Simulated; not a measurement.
# One crystal, many levels of theory: WS2/WSe2 (heterobilayer), part 2 of 2

Aim: the gap of WS2/WSe2 (heterobilayer) at several levels of theory on one structure, with the time that each takes.

Density functionals, hybrids and G0W0, plane waves, PAW. Known limits of the many-body steps: finite bands, screening cutoff and k mesh; no spin-orbit coupling in G0W0.

So far. Step 4 (HSE06 on the 9×9×1 mesh): Over mesh and listed points the gap is 1.386 eV, direct, at k = (0.333, 0.333, 0.000). HSE06 against PBE: 1.386 − 0.979 = +0.407 eV, with the same mesh, files and cutoff, and both edges at the same k points. The program's warnings for this run: metallic iterate. Step 5 (G0W0@PBE, 9×9×1 mesh, 733 empty bands, screening to 90 …): Over 9 of 12 irreducible mesh points the G0W0 gap is 1.645 eV, direct, at k = (0.333, 0.333, 0.000).

In doubt: masses and optical values from hybrid runs of this build are listed as unsure (step 6), which bears on the screening that GW takes from such a start.

## (6) G0W0@HSE06, 9×9×1 mesh, 340 empty bands, screening to 54 eV

This step: G0W0 on HSE06, plane waves, PAW.

input.yaml reads:

```yaml
crystal:
  lattice:
    - [3.2170112276, 0.0, 0.0]
    - [-1.6085056138, 2.7860134473, 0.0]
    - [0.0, 0.0, 42.2]
  atoms:
    - { symbol: W, position: [0.3333333333, 0.6666666667, 0.4241978295] }
    - { symbol: S, position: [0.6666666667, 0.3333333333, 0.4610241516] }
    - { symbol: S, position: [0.6666666667, 0.3333333333, 0.3873417109] }
    - { symbol: W, position: [0.6666666667, 0.3333333333, 0.5721357674] }
    - { symbol: Se, position: [0.3333333333, 0.6666666667, 0.6126582891] }
    - { symbol: Se, position: [0.3333333333, 0.6666666667, 0.5316346086] }
  periodic: [true, true, false]
kpoints:
  mp_grid: { grid: [9, 9, 1] }
hamiltonian:
  xc: hse06
  pseudopotentials: { kind: paw, paw: { folder: "./paw" } }
scf:
  occupations: { method: fixed }
gw:
  n_empty_bands: 340
  ecut_chi: 54
  qp_bands: [v2, c2]
  qp_kpoints: band_edges
  screening: { model: contour_deformation }
```

Started as:

```console
dft run input.yaml --threads 3 --pin off --max-ram 92160MiB --backend cuda --events-out ev --progress --plain --runs-dir out --devices 1 --max-vram 13GiB
```

Numbers of over 12 decimals in the logs are rounded to 6 here.

Output:

```text
GPUs: using 1 of 1 available (devices: 1).
[...]
GPU FFT provider: cuFFT
GPU libraries: cuBLAS 13.8.2, cuFFT 12.4.0, cuSOLVER 12.3.4
Crystal: 6 atoms, lattice volume = 378.223 Å³
Basis set: ecut = 420 eV, 7521 PW (Γ)
Bands: 44, of which v1, the nominal top of the filled ones, is band 36 counted from 1 (35 counted from 0)
Symmetry: 6 space group operations
[...]
k-points: 12 of 81 (time reversal used)
[...]
1    37     -2.8183   -13.2111    -3.4689   -17.2120  0.7690    -2.2809    -2.2863  root
     1    38     -2.7188   -13.4942    -3.7317   -17.7869  0.7758    -2.1523    -2.1578  root
[...]
11    35     -6.1691   -18.5959     0.5750   -18.2550  0.7751    -5.9356    -5.9350  root
    11    36     -5.4108   -18.2360     0.6482   -17.8109  0.7762    -5.1882    -5.1876  root
    11    37     -4.0247   -15.6364    -3.0812   -19.3453  0.7748    -3.3914    -3.3970  root
    11    38     -2.9094   -15.5712    -3.3867   -19.5223  0.7717    -2.3400    -2.3449  root
[key lines of the parts left out:]
Free energy (F): -33524.030573 eV
Fermi energy:    -5.410751 eV
```

Run time: 3 min. Hardware: 1 × NVIDIA H100 80GB HBM3 (shared by 6 runs) with 3 threads of AMD EPYC 7R13 (Zen 3), shared host; peak memory 3.2 GiB; 2.4 min of CPU time.

Numbers from this step:

| Quantity | Value |
| --- | --- |
| bands summed | 376 |
| plane waves in the screening matrix | 297 |
| G0W0 gap over the corrected points | 1.791 eV |
| k of the valence top | 0.3333, 0.3333, 0 |
| k of the conduction bottom | 0.3333, 0.3333, 0 |
| starting gap on the mesh | 1.386 eV |
| Z at the valence top | 0.7762 |
| Z at the conduction bottom | 0.7748 |
| least direct G0W0 gap over the corrected points | 1.791 eV |

Over 7 of 12 irreducible mesh points the G0W0 gap is 1.791 eV, direct, at k = (0.333, 0.333, 0.000). The HSE06 gap of this run on the mesh is 1.386 eV. The two states that bound the G0W0 gap lie that far apart at the start, so the correction of the gap is 1.791 − 1.386 = +0.405 eV. G0W0@HSE06 against G0W0@PBE with 769 bands: 1.791 − 1.645 = +0.146 eV. The runs also differ in empty bands (733 and 340) and screening cutoff (eV) (90.0 and 54), so how much of this comes from the start alone is not known. The program's warnings for this run: metallic iterate.

## (7) All levels together

Each gap is the least one over the points named; times are wall times on shared hosts, not benchmarks. A G0W0 time includes the run's own self-consistent start. Runs with listed points see these and the mesh alone, so an edge that moves elsewhere is missed. Rows marked * are further runs, not shown as steps, whose inputs differ from the G0W0 step on the same start in the columns given; solver thresholds can differ too.

| level | mesh | files, cutoff | bands summed, screening | points | gap (eV) | valence top | conduction bottom | least direct gap (eV) | time |
| --- | --- | --- | --- | --- | --- | --- | --- | --- | --- |
| PBE | 9×9×1 | soft_1 PAW, 420 eV | - | mesh and path | 0.979 | (0.333, 0.333, 0.000) | (0.333, 0.333, 0.000) | 0.979 | 16 s |
| PBE+SOC | 9×9×1 | soft_1 PAW, 420 eV | - | mesh and listed points | 0.736 | (0.333, 0.333, 0.000) | (0.333, 0.333, 0.000) | 0.736 | 22 s |
| HSE06 | 9×9×1 | soft_1 PAW, 420 eV | - | mesh and listed points | 1.386 | (0.333, 0.333, 0.000) | (0.333, 0.333, 0.000) | 1.386 | 87 s |
| G0W0@PBE* | 9×9×1 | soft_1 PAW, 420 eV | 339, 50 eV | 9 of 12 irreducible mesh points | 1.661 | (0.333, 0.333, 0.000) | (0.333, 0.333, 0.000) | 1.661 | 68 s |
| G0W0@PBE | 9×9×1 | soft_1 PAW, 420 eV | 769, 90 eV | 9 of 12 irreducible mesh points | 1.645 | (0.333, 0.333, 0.000) | (0.333, 0.333, 0.000) | 1.645 | 2.3 min |
| G0W0@HSE06 | 9×9×1 | soft_1 PAW, 420 eV | 376, 54 eV | 7 of 12 irreducible mesh points | 1.791 | (0.333, 0.333, 0.000) | (0.333, 0.333, 0.000) | 1.791 | 3 min |

## (8) Outcome

| Quantity | Value |
| --- | --- |
| PBE, over mesh and path | 0.979 eV |
| PBE+SOC, over mesh and listed points | 0.736 eV |
| HSE06, over mesh and listed points | 1.386 eV |
| G0W0@PBE (769 bands, 9×9×1), over 9 of 12 irreducible mesh points | 1.645 eV |
| G0W0@HSE06, over 7 of 12 irreducible mesh points | 1.791 eV |
| known limits | finite bands, screening cutoff and k mesh; no spin-orbit coupling in G0W0 |

What this shows: The rows run from 0.736 eV (PBE+SOC) to 1.791 eV (G0W0@HSE06). They differ in bands and screening cutoff of G0W0 and the points over which the gap was sought as well as in level, so only pairs that share these are like for like. PBE+SOC against PBE: 0.736 − 0.979 = −0.243 eV, with the same mesh, set of files (read in its fully relativistic form for the spin-orbit run) and cutoff, and both edges at the same k points. The spin-orbit run sees mesh and listed points alone, so its gap is an upper bound: the coupling can move an edge off these points, the more so as this crystal has no centre of inversion, and the change over the zone, its sign included where it is small, is not known. HSE06 against PBE: 1.386 − 0.979 = +0.407 eV, with the same mesh, files and cutoff, and both edges at the same k points. G0W0@PBE (769 bands, 9×9×1) moves the gap of its own start on the mesh by 1.645 − 0.979 = +0.666 eV, between the same two levels. Both edges that PBE shows over mesh and path lie at k points where levels were corrected. Levels at other points were not corrected, so a lower G0W0 gap elsewhere in the zone is not ruled out. G0W0@HSE06 moves the gap of its own start on the mesh by 1.791 − 1.386 = +0.405 eV, between the same two levels. Both edges that HSE06 shows over mesh and listed points lie at k points where levels were corrected. Levels at other points were not corrected, so a lower G0W0 gap elsewhere in the zone is not ruled out. What spin-orbit coupling does to the G0W0 levels was not computed, so no sum with the G0W0 gap is formed. For G0W0@PBE: from 339 bands and 50 eV to 769 bands and 90 eV the gap moves by 1.645 − 1.661 = −0.016 eV; bands and screening cutoff rise together, so their parts are not told apart. Two runs can't test a law of convergence, so the limit is not known. The other G0W0 rows are shown at one basis each (376 bands), so their distance from the limit is not known here. For G0W0@HSE06: the program's warnings for this run: metallic iterate. The G0W0 runs are scalar-relativistic. No pair of G0W0 runs that differ in the mesh alone is shown (9×9×1 is a supercell whose nearest images lie 29 Å apart), so the error from the mesh is not known here. G0W0 is shown with one set of atomic data (soft_1 PAW), so the error from the files is not known here.

[Paths, hosts, dates, memory and timing lines, banners, echoed tables and standing remarks are left out of the program output.]

[Logs are printed without paths, hosts, clocks, repeated set-up lines and the standing remarks that a program may print on its own settings, such as how far it seeks lower states.]

[Runs of the session that timed out or met a known fault of the program may be left out.]

[Cells called generated may have been cut or substituted from an entry of the Crystallography Open Database or the Materials Project.]

[Hosts, paths, dates, database ids (printed as entryN), source tags and the programs' standing remarks are cut or masked in the printed files.]
